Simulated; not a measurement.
## Twisted Zr2CO2 MXene/1T-TaS2 bilayer, 87.80° (104 atoms): a reference run and its variants

The cell holds 104 atoms: 13 C, 26 Zr, 26 O, 13 Ta and 26 S. Cell: a = 12.024 Å, b = 12.024 Å, c = 22.570 Å, α = 90.0°, β = 90.0°, γ = 120.0°. It derives from Zr2CO2 and TaS2. Zr2CO2 MXene (a = 3.31 Å) under 1T-TaS2 (a = 3.36 Å), bilayer, commensurate cell of 13 unit cells a layer, twist 87.80 deg, both strained to the mean lattice constant; facing planes 2.91 Å apart; 12 Å of vacuum; layers as built, displaced by a Gaussian of 0.01 Å. Regions: layer 1, 65 atoms (13 C, 26 Zr and 26 O); layer 2, 39 atoms (13 Ta and 26 S). Vacuum lies along c.

Geometry: as built.

Reference run: Kohn-Sham DFT, PBE+D4, PAW (set soft_2), plane waves, cutoff 420 eV, Γ point, gaussian smearing of 0.05 eV.

```
r.m.s. force component : 0.2642 eV/Å
SCF cycles             : 17
time                   : 30 s on 8 threads of Intel Xeon Platinum 8488C (Sapphire Rapids), shared host
```

**Question.** The same geometry is run again with each of these changes. How far do the results move, and how long does each run take?
- support functions medium
- k-mesh 2×2×1
- support functions low
- dispersion D3(BJ)

Each row is set against the plane-wave reference (Kohn-Sham DFT, PBE+D4, PAW (set soft_2), plane waves; r.m.s. force component 0.264 eV/Å). Energies are set beside the reference only for runs with its functional, potentials and electron count. Times are for 8 threads of Intel Xeon Platinum 8488C (Sapphire Rapids), shared host. The reference's time includes ELF and grids, which some other runs skip.

```
                     run  Δ force, r.m.s. (meV/Å)  share of r.m.s. force (%)  Δ energy (meV/atom)  cycles     time  host memory (GiB)
               reference                        -                          -                    -      17     30 s                4.4
support functions medium                    0.909                      0.344                -2.54      29  4.6 min                8.5
            k-mesh 2×2×1                     47.4                       17.9                -31.7      14    2 min                 12
   support functions low                     1.12                      0.423                -2.54      26  3.9 min                8.3
       dispersion D3(BJ)                     20.4                       7.71                    -      17     25 s                4.4
```

The change to dispersion D3(BJ) moves the forces by 20 meV/Å r.m.s. (7.7 %). Among numerical settings the force difference runs from 0.91 meV/Å (support functions medium) to 47 meV/Å (k-mesh 2×2×1). The tighter setting k-mesh 2×2×1 moves forces by 18 %, so the reference isn't converged in that respect. At 104 atoms the fastest of the runs at a preset level, support functions low, takes roughly 7.8 times the time of plane waves (whose run also made extra analyses, so the like-for-like ratio is larger), in 26 SCF cycles against 17. Differences between support functions and plane waves include what basis error the plane-wave run still has. The electron count is odd and the run has no spin polarisation, so levels at the top are partly filled by construction.

[Logs are printed without paths, hosts, clocks, repeated set-up lines and the standing remarks that a program may print on its own settings, such as how far it seeks lower states.]

[Hosts, paths, dates, database ids (printed as entryN), source tags and the programs' standing remarks are cut or masked in the printed files.]
